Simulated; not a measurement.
## (ZnSe)3(BeTe)1 [001] superlattice, started as zinc blende: from the cell to its phonons

Task: relax (ZnSe)3(BeTe)1 [001] superlattice, started as zinc blende, then find its harmonic phonons.

Method: DFT PBEsol, scalar-relativistic, plane waves, PAW.

The structure was built from a prototype and need not be the compound's stable phase.

**1. The starting structure**

It takes space group Pmm2 (No. 25, orthorhombic). Conventional cell: a = 4.002 Å, b = 4.002 Å, c = 11.320 Å, α = 90.00°, β = 90.00°, γ = 90.00°. Nearest to Be lie 2 Se at 2.45 Å and 2 Te at 2.45 Å. Se has 4 Zn at 2.45 Å nearest. Nearest to Se lie 4 Zn at 2.45 Å. Nearest to Se lie 2 Be at 2.45 Å and 2 Zn at 2.45 Å. Nearest to Te lie 2 Zn at 2.45 Å and 2 Be at 2.45 Å. Nearest to Zn lie 2 Te at 2.45 Å and 2 Se at 2.45 Å. Farther neighbours and most contacts between anions are not listed.

**2. Coarse relaxation**

The start is far from rest, so a relaxation with loose tolerances brings it close first.

input.yaml

```yaml
crystal:
  lattice:
    - [2.83, 2.83, 0.0]
    - [-2.83, 2.83, 0.0]
    - [0.0, 0.0, 11.32]
  atoms:
    - { symbol: Be, position: [0.5, 0.5, 0.75] }
    - { symbol: Se, position: [0.5, 0.0, 0.125] }
    - { symbol: Se, position: [1.0, 0.5, 0.375] }
    - { symbol: Se, position: [0.5, 0.0, 0.625] }
    - { symbol: Te, position: [1.0, 0.5, 0.875] }
    - { symbol: Zn, position: [0.0, 0.0, 0.0] }
    - { symbol: Zn, position: [0.5, 0.5, 0.25] }
    - { symbol: Zn, position: [0.0, 0.0, 0.5] }
kpoints:
  mp_grid: { grid: [6, 6, 2] }
hamiltonian:
  xc: pbesol
scf:
  occupations: { method: gaussian, width: 0.1 }
output:
  forces: true
  stress: true
  eigenvalues: true
relax:
  adjacent_minimum: "off"
  f_tol: 0.05
  max_steps: 80
  cell: { stress_tol: 0.5 }
```

Launch:

```sh
$ dft run input.yaml --threads 8 --pin off --max-ram 14336MiB --backend cpu --events-out ev --progress --plain --runs-dir out
```

Numbers of over 12 decimals in the logs are rounded to 6 here.

Output:

```text
The last accepted step is kept in <dir> (removed where the run ends without a failure and the disk answers)
Engine: dft, x86_64-unknown-linux-gnu
Pseudopotentials: kind: paw
Pseudopotential: Be, paw, valence charge 2, recommended cutoff 420 eV (normal), Be.paw
Pseudopotential: Se, paw, valence charge 16, recommended cutoff 420 eV (normal), Se.paw
[...]
- [0, 0, 11.258761]
  atoms:
    - { symbol: Be, position: [0.500000, 0.500000, 0.735079] }
    - { symbol: Se, position: [0.500000, 0, 0.129838] }
    - { symbol: Se, position: [1.000000, 0.5, 0.380098] }
    - { symbol: Se, position: [0.500000, 0, 0.631876] }
    - { symbol: Te, position: [1.000000, 0.5, 0.858293] }
    - { symbol: Zn, position: [0, 0, 0.00427622] }
    - { symbol: Zn, position: [0.500000, 0.500000, 0.255162] }
    - { symbol: Zn, position: [0, 0, 0.505378] }
[key lines of the parts left out:]
SCF converged after 5 iterations
Free energy (F): -33111.898152 eV
Fermi energy:    7.981412 eV
P = ⅓ Tr σ = -0.0298 GPa (-0.298 kbar)
```

The job ended after 18 s (8 threads of Intel Xeon Platinum 8488C (Sapphire Rapids), shared host; peak memory 0.96 GiB; 2.2 min of CPU time).

The steps of the relaxation:

```
step  energy less that of the first step (eV)  largest force component (eV/Å)  pressure (GPa)  volume (Å³)
   1                                   0.0000                          1.6679           -0.31       181.32
   2                                  -0.2967                          0.2801           -0.04       178.07
   3                                  -0.3076                          0.0448           -0.03       178.08
  4*                                  -0.3068                          0.0449           -0.03       178.08
```

Relaxation steps marked * repeat the geometry before them on a plane-wave basis chosen anew for their cell, so energy and pressure can jump there.

The run keeps the 4 symmetry operations that it works with, so distortions that break them were not tested.

```csv
"conventional cell, symmetrised",before,after,change
a (Å),4.002,3.972,-0.8 %
b (Å),4.002,3.982,-0.5 %
c (Å),11.320,11.259,-0.5 %
volume (Å³/atom),22.67,22.26,-1.8 %
```

The atoms that moved most (Å, as changes of fractional coordinates times the final cell):

```
atom     dx     dy      dz  length
 Te5  0.000  0.000  -0.188   0.188
 Be1  0.000  0.000  -0.168   0.168
 Se4  0.000  0.000   0.077   0.077
 Zn8  0.000  0.000   0.061   0.061
 Zn7  0.000  0.000   0.058   0.058
 Se3  0.000  0.000   0.057   0.057
 Se2  0.000  0.000   0.054   0.054
 Zn6  0.000  0.000   0.048   0.048
```

Final coordinates:

```cif
data_structure
_symmetry_space_group_name_H-M 'P 1'
_symmetry_Int_Tables_number 1
_cell_length_a 3.9823
_cell_length_b 3.9719
_cell_length_c 11.2588
_cell_angle_alpha 90.000
_cell_angle_beta 90.000
_cell_angle_gamma 90.000
_cell_volume 178.08
loop_
_atom_site_label
_atom_site_type_symbol
_atom_site_fract_x
_atom_site_fract_y
_atom_site_fract_z
_atom_site_occupancy
Be1 Be 0.50000 0.50000 0.73508 1
Se2 Se 0.50000 0.00000 0.12984 1
Se3 Se 0.00000 0.50000 0.38010 1
Se4 Se 0.50000 0.00000 0.63188 1
Te5 Te 0.00000 0.50000 0.85829 1
Zn6 Zn 0.00000 0.00000 0.00428 1
Zn7 Zn 0.50000 0.50000 0.25516 1
Zn8 Zn 0.00000 0.00000 0.50538 1
```

This step gave:

```yaml
pressure: -0.02983 GPa
gap_on_the_k_mesh: 1.329 eV
volume_per_atom: 22.26 Å³
direct_gap_on_mesh: 1.329 eV
```

In this step the volume went from 22.67 to 22.26 Å³/atom.

**3. Bringing the structure to rest**

Harmonic phonons are second derivatives at a point where the forces vanish, and they are wanted at zero stress, so atoms and cell are relaxed first.

input.yaml

```yaml
crystal:
  lattice:
    - [2.8158775447, 2.8158775447, 0.0]
    - [-2.8085700355, 2.8085700355, 0.0]
    - [0.0, 0.0, 11.2587611181]
  atoms:
    - { symbol: Be, position: [0.5, 0.5, 0.73507856] }
    - { symbol: Se, position: [0.5, 0.0, 0.1298377809] }
    - { symbol: Se, position: [1.0, 0.5, 0.3800982794] }
    - { symbol: Se, position: [0.5, 0.0, 0.6318755237] }
    - { symbol: Te, position: [1.0, 0.5, 0.8582930589] }
    - { symbol: Zn, position: [0.0, 0.0, 0.0042762232] }
    - { symbol: Zn, position: [0.5, 0.5, 0.2551624938] }
    - { symbol: Zn, position: [0.0, 0.0, 0.50537808] }
kpoints:
  mp_grid: { grid: [6, 6, 2] }
hamiltonian:
  xc: pbesol
scf:
  occupations: { method: gaussian, width: 0.02 }
output:
  forces: true
  stress: true
  eigenvalues: true
  write_density: true
  write_potential: true
  elf: true
  volumetric_format: npy
relax:
  adjacent_minimum: "off"
  f_tol: 0.005
  max_steps: 80
  cell: { stress_tol: 0.05 }
```

Output:

```text
[...]
Crystal: 8 atoms, lattice volume = 178.082 Å³
Basis set: ecut = 420 eV, 3501 PW (Γ), exchange–correlation on 54×54×160 points (8 copies of the dense FFT grid, shifted against one another)
Bands: 62, of which v1, the nominal top of the filled ones, is band 51 counted from 1 (50 counted from 0)
Symmetry: 4 space group operations
[...]
k-points: 32 of 72
[...]
SCF iter   1: F=—  HF=-33111.905714 eV  |F-HF|=—  |Δ(HF+E_count)|=         —  Δρ=3.45e-3  dr2=2.36e-2  ethr=1.77e-3  ⟨swp⟩=9.0  Hψ=8864  notcnv=0  defer=1
[...]
SCF iter   9: F=-33111.898152 eV  HF=-33111.898152 eV  |F-HF|=2.14e-8  |Δ(HF+E_count)|=   8.48e-8  Δρ=3.35e-6  dr2=2.10e-8  ethr=9.80e-11  ⟨swp⟩=14.4  Hψ=16099  notcnv=0
SCF 1 converged in 9 iterations: F = -33111.898152 eV  dr2 = 2.10e-8
[...]
relax step   1: F+E_penalty+E_count = -33111.89815172 eV  Δ(F+E_penalty+E_count) = +0.000e0 eV  max|allowed force component| = 4.486e-2 eV/Å  Δτ_max = 0.0000 Å  P = -0.030 GPa  Ω = 178.082 Å³  (9 SCF iters, dr2 threshold 1.00e-7 eV, accepted)
Crystal: 8 atoms, lattice volume = 177.924 Å³
Basis set: ecut = 420 eV, 3473 PW (Γ), exchange–correlation on 54×54×160 points (8 copies of the dense FFT grid, shifted against one another)
[...]
SCF iter   6: F=-33111.898484 eV  HF=-33111.898484 eV  |F-HF|=6.55e-10  |Δ(HF+E_count)|=   2.22e-8  Δρ=2.93e-6  dr2=2.41e-8  ethr=1.23e-10  ⟨swp⟩=9.4  Hψ=14056  notcnv=0
SCF 2 converged in 6 iterations: F = -33111.898484 eV  dr2 = 2.41e-8
relax step   2: F+E_penalty+E_count = -33111.89848437 eV  Δ(F+E_penalty+E_count) = -3.326e-4 eV  max|allowed force component| = 2.434e-2 eV/Å  Δτ_max = 0.0081 Å  P = +0.024 GPa  Ω = 177.924 Å³  energy of the carried Pulay correction = +4.378e-5 eV  (6 SCF iters, dr2 threshold 1.26e-7 eV, accepted)
Crystal: 8 atoms, lattice volume = 177.982 Å³
Basis set: ecut = 420 eV, 3477 PW (Γ), exchange–correlation on 54×54×160 points (8 copies of the dense FFT grid, shifted against one another)
[...]
SCF iter   6: F=-33111.898583 eV  HF=-33111.898583 eV  |F-HF|=0.00e0  |Δ(HF+E_count)|=   1.41e-9  Δρ=1.13e-6  dr2=3.91e-9  ethr=3.63e-11  ⟨swp⟩=8.2  Hψ=12437  notcnv=0
SCF 3 converged in 6 iterations: F = -33111.898583 eV  dr2 = 3.91e-9
relax step   3: F+E_penalty+E_count = -33111.89858329 eV  Δ(F+E_penalty+E_count) = -9.892e-5 eV  max|allowed force component| = 4.328e-3 eV/Å  Δτ_max = 0.0027 Å  P = +0.004 GPa  Ω = 177.982 Å³  energy of the carried Pulay correction = +2.765e-5 eV  (6 SCF iters, dr2 threshold 3.70e-8 eV, accepted)
[...]
SCF iter   6: F=-33111.898540 eV  HF=-33111.898540 eV  |F-HF|=8.73e-11  |Δ(HF+E_count)|=  2.76e-10  Δρ=1.26e-7  dr2=5.56e-11  ethr=1.00e-12  ⟨swp⟩=6.2  Hψ=9692  notcnv=0
SCF 4 converged in 6 iterations: F = -33111.898540 eV  dr2 = 5.56e-11
relax step   4: F+E_penalty+E_count = -33111.89854030 eV  Δ(F+E_penalty+E_count) = +4.299e-5 eV  max|allowed force component| = 4.330e-3 eV/Å  Δτ_max = 0.0000 Å  P = +0.004 GPa  Ω = 177.982 Å³  stress off target by 6.05e-3 GPa  SCF on the basis re-selected at this cell (its energy is not comparable with the rows above)  (6 SCF iters)
[...]
SCF converged after 6 iterations
Free energy (F): -33111.898540 eV
[...]
Internal energy: -33111.898540 eV  (E = F + TS)
E sigma→0 (E₀):  -33111.898540 eV
Fermi energy:    7.995556 eV
[...]
--- Forces (eV/Å), atoms counted from 1 ---
  atom   1  Be     0.00000000     0.00000000    -0.00208554
  atom   2  Se     0.00000000     0.00000000    -0.00166843
  atom   3  Se     0.00000000     0.00000000    -0.00432991
  atom   4  Se    -0.00000000    -0.00000000     0.00122029
  atom   5  Te     0.00000000     0.00000000    -0.00015161
  atom   6  Zn     0.00000000     0.00000000    -0.00045320
  atom   7  Zn    -0.00000000    -0.00000000     0.00429939
  atom   8  Zn    -0.00000000    -0.00000000     0.00316844
  max |Σ_I F_I| component: 5.73e-7 eV/Å
--- Stress (GPa, compression-positive) ---
        0.004039      -0.002015      -0.000000
       -0.002015       0.004039      -0.000000
       -0.000000      -0.000000       0.004590
  P = ⅓ Tr σ = 0.0042 GPa (0.042 kbar)
--- Band table (eV; the first three rows and the last of 32) ---
  k-point 0: bands = [... 47 lower, 6.0347, 6.9709, 7.1027, 7.3380, 8.6531, 9.5548, 10.2216, 10.3641, ... 7 higher]
  k-point 1: bands = [... 47 lower, 6.3300, 6.3993, 6.7727, 7.1479, 9.3459, 9.8408, 10.0563, 10.2840, ... 7 higher]
  k-point 2: bands = [... 47 lower, 5.8954, 6.0143, 6.5812, 7.0055, 9.5904, 10.0455, 10.6651, 10.7944, ... 7 higher]
  k-point 31: bands = [... 47 lower, 4.3661, 4.3813, 4.5455, 4.6711, 10.4358, 10.5073, 10.5665, 10.6151, ... 7 higher]
--- Relaxed structure (3 steps of the walk, 3 accepted, 1 SCFs on fresh bases) ---
[...]
cell:  # Å, volume = 177.9820 Å³
    - [2.814712, 2.814712, 0]
    - [-2.804468, 2.804468, 0]
    - [0, 0, 11.273573]
  atoms:
    - { symbol: Be, position: [0.5, 0.500000, 0.735575] }
    - { symbol: Se, position: [0.5, 0, 0.129291] }
    - { symbol: Se, position: [1.0, 0.500000, 0.380024] }
    - { symbol: Se, position: [0.5, 0, 0.631934] }
    - { symbol: Te, position: [1.0, 0.500000, 0.858039] }
    - { symbol: Zn, position: [0, 0, 0.0043898] }
    - { symbol: Zn, position: [0.5, 0.500000, 0.255130] }
    - { symbol: Zn, position: [0, 0, 0.505617] }
```

The job ended after 18 s (8 threads; peak memory 0.97 GiB; 2.2 min of CPU time).

Relaxation path:

| step | energy less that of the first step (eV) | largest force component (eV/Å) | pressure (GPa) | volume (Å³) |
| --- | --- | --- | --- | --- |
| 1 | 0.0000 | 0.0449 | -0.03 | 178.08 |
| 2 | -0.0003 | 0.0243 | 0.02 | 177.92 |
| 3 | -0.0004 | 0.0043 | 0.00 | 177.98 |
| 4* | -0.0004 | 0.0043 | 0.00 | 177.98 |

Relaxation steps marked * repeat the geometry before them on a plane-wave basis chosen anew for their cell, so energy and pressure can jump there.

The run keeps the 4 symmetry operations that it works with, so distortions that break them were not tested.

```
conventional cell, symmetrised  before   after  change
                         a (Å)   3.972   3.966  -0.1 %
                         b (Å)   3.982   3.981  -0.0 %
                         c (Å)  11.259  11.274  +0.1 %
              volume (Å³/atom)   22.26   22.25  -0.1 %
```

Final coordinates:

```cif
data_structure
_symmetry_space_group_name_H-M 'P 1'
_symmetry_Int_Tables_number 1
_cell_length_a 3.9806
_cell_length_b 3.9661
_cell_length_c 11.2736
_cell_angle_alpha 90.000
_cell_angle_beta 90.000
_cell_angle_gamma 90.000
_cell_volume 177.98
loop_
_atom_site_label
_atom_site_type_symbol
_atom_site_fract_x
_atom_site_fract_y
_atom_site_fract_z
_atom_site_occupancy
Be1 Be 0.50000 0.50000 0.73557 1
Se2 Se 0.50000 0.00000 0.12929 1
Se3 Se 0.00000 0.50000 0.38002 1
Se4 Se 0.50000 0.00000 0.63193 1
Te5 Te 0.00000 0.50000 0.85804 1
Zn6 Zn 0.00000 0.00000 0.00439 1
Zn7 Zn 0.50000 0.50000 0.25513 1
Zn8 Zn 0.00000 0.00000 0.50562 1
```

This step gave:

| Property | Result |
| --- | --- |
| pressure | 0.004223 GPa |
| gap on the k-mesh | 1.315 eV |
| volume per atom | 22.25 Å³ |
| direct gap on mesh | 1.315 eV |

ELF in the ac plane at fractional y = 0.500, with atoms of Be and Se and Te and Zn within 0.2 Å of it. It is the smooth field of the valence electrons, not physical close to the nuclei.

Values, 24 rows by 14 columns, each cell a mean:
```
0.59 0.59 0.55 0.44 0.27 0.10 0.03 0.02 0.04 0.15 0.33 0.48 0.57 0.59
0.40 0.44 0.51 0.55 0.51 0.29 0.11 0.06 0.14 0.37 0.53 0.54 0.49 0.43
0.05 0.11 0.34 0.50 0.58 0.49 0.25 0.15 0.30 0.55 0.57 0.47 0.26 0.09
0.01 0.05 0.29 0.53 0.69 0.68 0.45 0.32 0.51 0.72 0.65 0.48 0.19 0.03
0.25 0.33 0.51 0.70 0.84 0.78 0.48 0.31 0.56 0.83 0.82 0.65 0.45 0.30
0.55 0.60 0.72 0.81 0.80 0.50 0.12 0.03 0.19 0.64 0.82 0.79 0.67 0.58
0.49 0.50 0.53 0.52 0.39 0.12 0.01 0.01 0.02 0.21 0.45 0.53 0.52 0.50
0.13 0.13 0.15 0.17 0.18 0.16 0.14 0.13 0.14 0.17 0.18 0.17 0.14 0.13
0.02 0.02 0.04 0.06 0.11 0.16 0.20 0.22 0.20 0.15 0.09 0.05 0.03 0.02
0.02 0.02 0.02 0.03 0.04 0.07 0.09 0.09 0.08 0.06 0.04 0.02 0.02 0.02
0.10 0.08 0.05 0.03 0.02 0.02 0.03 0.03 0.02 0.02 0.02 0.04 0.06 0.09
0.46 0.42 0.31 0.18 0.08 0.03 0.01 0.01 0.02 0.04 0.10 0.21 0.35 0.43
0.74 0.72 0.64 0.51 0.31 0.11 0.03 0.02 0.04 0.17 0.37 0.56 0.68 0.72
0.60 0.67 0.74 0.70 0.57 0.30 0.11 0.06 0.14 0.40 0.62 0.72 0.73 0.65
0.16 0.37 0.69 0.77 0.69 0.42 0.20 0.14 0.24 0.53 0.72 0.77 0.61 0.29
0.42 0.58 0.78 0.79 0.60 0.30 0.19 0.18 0.20 0.38 0.68 0.81 0.73 0.53
0.76 0.78 0.75 0.55 0.27 0.15 0.08 0.06 0.09 0.18 0.34 0.63 0.78 0.77
0.59 0.56 0.44 0.25 0.17 0.05 0.00 0.00 0.01 0.10 0.19 0.30 0.50 0.57
0.19 0.18 0.18 0.18 0.19 0.11 0.04 0.02 0.05 0.15 0.19 0.18 0.18 0.19
0.03 0.04 0.08 0.13 0.17 0.18 0.17 0.16 0.17 0.18 0.16 0.12 0.06 0.04
0.01 0.02 0.03 0.07 0.11 0.14 0.15 0.16 0.15 0.13 0.10 0.06 0.03 0.01
0.02 0.02 0.02 0.03 0.04 0.06 0.07 0.07 0.07 0.05 0.04 0.02 0.02 0.02
0.08 0.07 0.04 0.03 0.02 0.02 0.02 0.02 0.02 0.02 0.02 0.03 0.05 0.07
0.35 0.31 0.22 0.13 0.06 0.02 0.01 0.01 0.02 0.03 0.07 0.16 0.26 0.32
```
Columns run along a (4.0 Å), rows up along c (11.3 Å). Atoms in or near the plane, at fractional coordinates: Be at (0.50, 0.74), Se at (0.00, 0.38), Te at (0.00, 0.86), Zn at (0.50, 0.26).

Electrostatic potential energy in the ac plane at fractional y = 0.500, with atoms of Be and Se and Te and Zn within 0.2 Å of it. With pseudopotentials it is smooth inside the atoms' cores, unlike the true potential.

Values in eV, 24 rows by 14 columns, each cell a mean:
```
  3   5   7   9  10  11  12  12  12  11  10   9   6   4
 -5  -8  -6   2   8  10  11  11  11  10   6  -1  -8  -7
 11  10  -3  -9   3   9  10  11  10   8   0 -10   3  11
 12  12   3 -10   1   7   8   8   8   6  -2  -9   8  12
  3  -2  -9  -4   3   3  -1  -3   0   4   2  -6  -8   0
 -3  -1   3   5   1 -13 -25 -28 -23  -7   3   5   1  -2
  9   9   9   7   1 -17 -28 -29 -27 -10   3   8   9   9
 11  11  10   9   6  -1  -8 -11  -6   2   7   9  11  11
 11  11  11  11  10   8   7   7   8   9  10  11  11  11
 11  11  11  11  11  11  11  11  11  11  11  11  11  11
 11  11  11  11  12  12  12  12  12  12  12  11  11  11
 10  10  11  11  11  12  12  12  12  12  11  11  10  10
 -1   1   5   9  11  11  12  12  12  11  10   8   4   0
 -8 -10 -10   0   8  11  11  11  11  10   7  -3 -11 -10
  1  -2 -11  -7   5   9  10  10  10   8   3 -10  -8  -1
 -3  -7 -12  -4   5   5   2   1   3   6   3  -7 -11  -5
 -8  -6   0   4  -1 -15 -23 -25 -22 -11   1   3  -2  -7
  8   8   8   4 -10 -26 -29 -29 -29 -22  -5   6   8   8
 11  11   9   6  -5 -21 -27 -28 -26 -16   0   7  10  11
 11  11  11   9   7   0  -6  -8  -4   3   8  10  11  11
 12  11  11  11  10   9   9   8   9  10  10  11  11  11
 11  12  12  12  11  11  11  11  11  11  11  12  12  11
 11  11  11  12  12  12  12  12  12  12  12  12  11  11
 10  10  11  11  12  12  12  12  12  12  11  11  11  10
```
Columns run along a (4.0 Å; values clipped at the 3rd and 97th percentile), rows up along c (11.3 Å). Atoms in or near the plane, at fractional coordinates: Be at (0.50, 0.74), Se at (0.00, 0.38), Te at (0.00, 0.86), Zn at (0.50, 0.26).

Valence density in the ac plane at fractional y = 0.500, with atoms of Be and Se and Te and Zn within 0.2 Å of it. It is the smooth field of the valence electrons, not physical close to the nuclei.

Ten steps, logarithmic in the rise over the least value, from '_' (0 e/Å³) to '@' (33 e/Å³), each cell a mean:
```
....____________________....
----::..______________..::--
##**==::..__________..::++##
%%##++::....______..::--**##
++==--::......__......::--++
............______..........
____________________________
____________________________
____________________________
____________________________
____________________________
____________________________
::....__________________....
**++--....__________..::--++
@@%%++::..________....--**%%
%%**==::..............::==##
::::::....--++++==::....::::
........::++%%@@%%==........
________..==**##**--..______
__________..::::....________
____________________________
____________________________
____________________________
____________________________
```
Columns run along a (4.0 Å), rows up along c (11.3 Å). Atoms in or near the plane, at fractional coordinates: Be at (0.50, 0.74), Se at (0.00, 0.38), Te at (0.00, 0.86), Zn at (0.50, 0.26).

In this step the volume went from 22.26 to 22.25 Å³/atom.

**4. Tight relaxation**

Phonons need a cell at rest on their own settings, so the relaxation is repeated with tight tolerances on forces and stress, using the mesh and the filling of the phonon run that follows.

input.yaml

```yaml
crystal:
  lattice:
    - [2.814712288, 2.814712288, 0.0]
    - [-2.8044681337, 2.8044681337, 0.0]
    - [0.0, 0.0, 11.2735732137]
  atoms:
    - { symbol: Be, position: [0.5, 0.5, 0.7355748074] }
    - { symbol: Se, position: [0.5, 0.0, 0.1292914458] }
    - { symbol: Se, position: [1.0, 0.5, 0.380023995] }
    - { symbol: Se, position: [0.5, 0.0, 0.6319342189] }
    - { symbol: Te, position: [1.0, 0.5, 0.8580385802] }
    - { symbol: Zn, position: [0.0, 0.0, 0.0043898007] }
    - { symbol: Zn, position: [0.5, 0.5, 0.2551297973] }
    - { symbol: Zn, position: [0.0, 0.0, 0.5056173546] }
kpoints:
  mp_grid: { grid: [8, 8, 2] }
hamiltonian:
  xc: pbesol
scf:
  occupations: { method: fixed }
output:
  forces: true
  stress: true
  eigenvalues: true
relax:
  adjacent_minimum: "off"
  f_tol: 0.001
  max_steps: 60
  cell: { stress_tol: 0.01 }
```

Output:

```text
[...]
Crystal: 8 atoms, lattice volume = 177.982 Å³
Basis set: ecut = 420 eV, 3477 PW (Γ), exchange–correlation on 54×54×160 points (8 copies of the dense FFT grid, shifted against one another)
Bands: 62, of which v1, the nominal top of the filled ones, is band 51 counted from 1 (50 counted from 0)
Symmetry: 4 space group operations
[...]
k-points: 50 of 128
[...]
- [-2.802938, 2.802938, 0.0]
    - [0.0, 0.0, 11.283109]
  atoms:
    - { symbol: Be, position: [0.5, 0.500000, 0.735552] }
    - { symbol: Se, position: [0.5, 0.0, 0.129262] }
    - { symbol: Se, position: [1.0, 0.5, 0.379998] }
    - { symbol: Se, position: [0.5, 0.0, 0.631949] }
    - { symbol: Te, position: [1.0, 0.5, 0.858035] }
    - { symbol: Zn, position: [0, 0, 0.0043834] }
    - { symbol: Zn, position: [0.5, 0.500000, 0.255167] }
    - { symbol: Zn, position: [0, 0, 0.505654] }
[key lines of the parts left out:]
SCF converged after 6 iterations
Free energy (F): -33111.907332 eV
Fermi energy:    7.341314 eV
P = ⅓ Tr σ = -0.0005 GPa (-0.005 kbar)
```

Wall time 31 s (8 threads); peak memory 1.1 GiB.

Little changed from the start: no atom moved by 0.005 Å and no cell edge by 0.1 %.

Numbers from this step:

| Property | Result |
| --- | --- |
| pressure | -4.92e-4 GPa |
| gap on the k-mesh | 1.313 eV |
| direct gap on mesh | 1.313 eV |

The largest force component left is 0.29 meV/Å and the pressure is 0.000 GPa, within the tolerances set. The cell now holds 22.25 Å³/atom.

[end of part 1 of 3]

[Logs are printed without paths, hosts, clocks, repeated set-up lines and the standing remarks that a program may print on its own settings, such as how far it seeks lower states.]

[Hosts, paths, dates, database ids (printed as entryN), source tags and the programs' standing remarks are cut or masked in the printed files.]
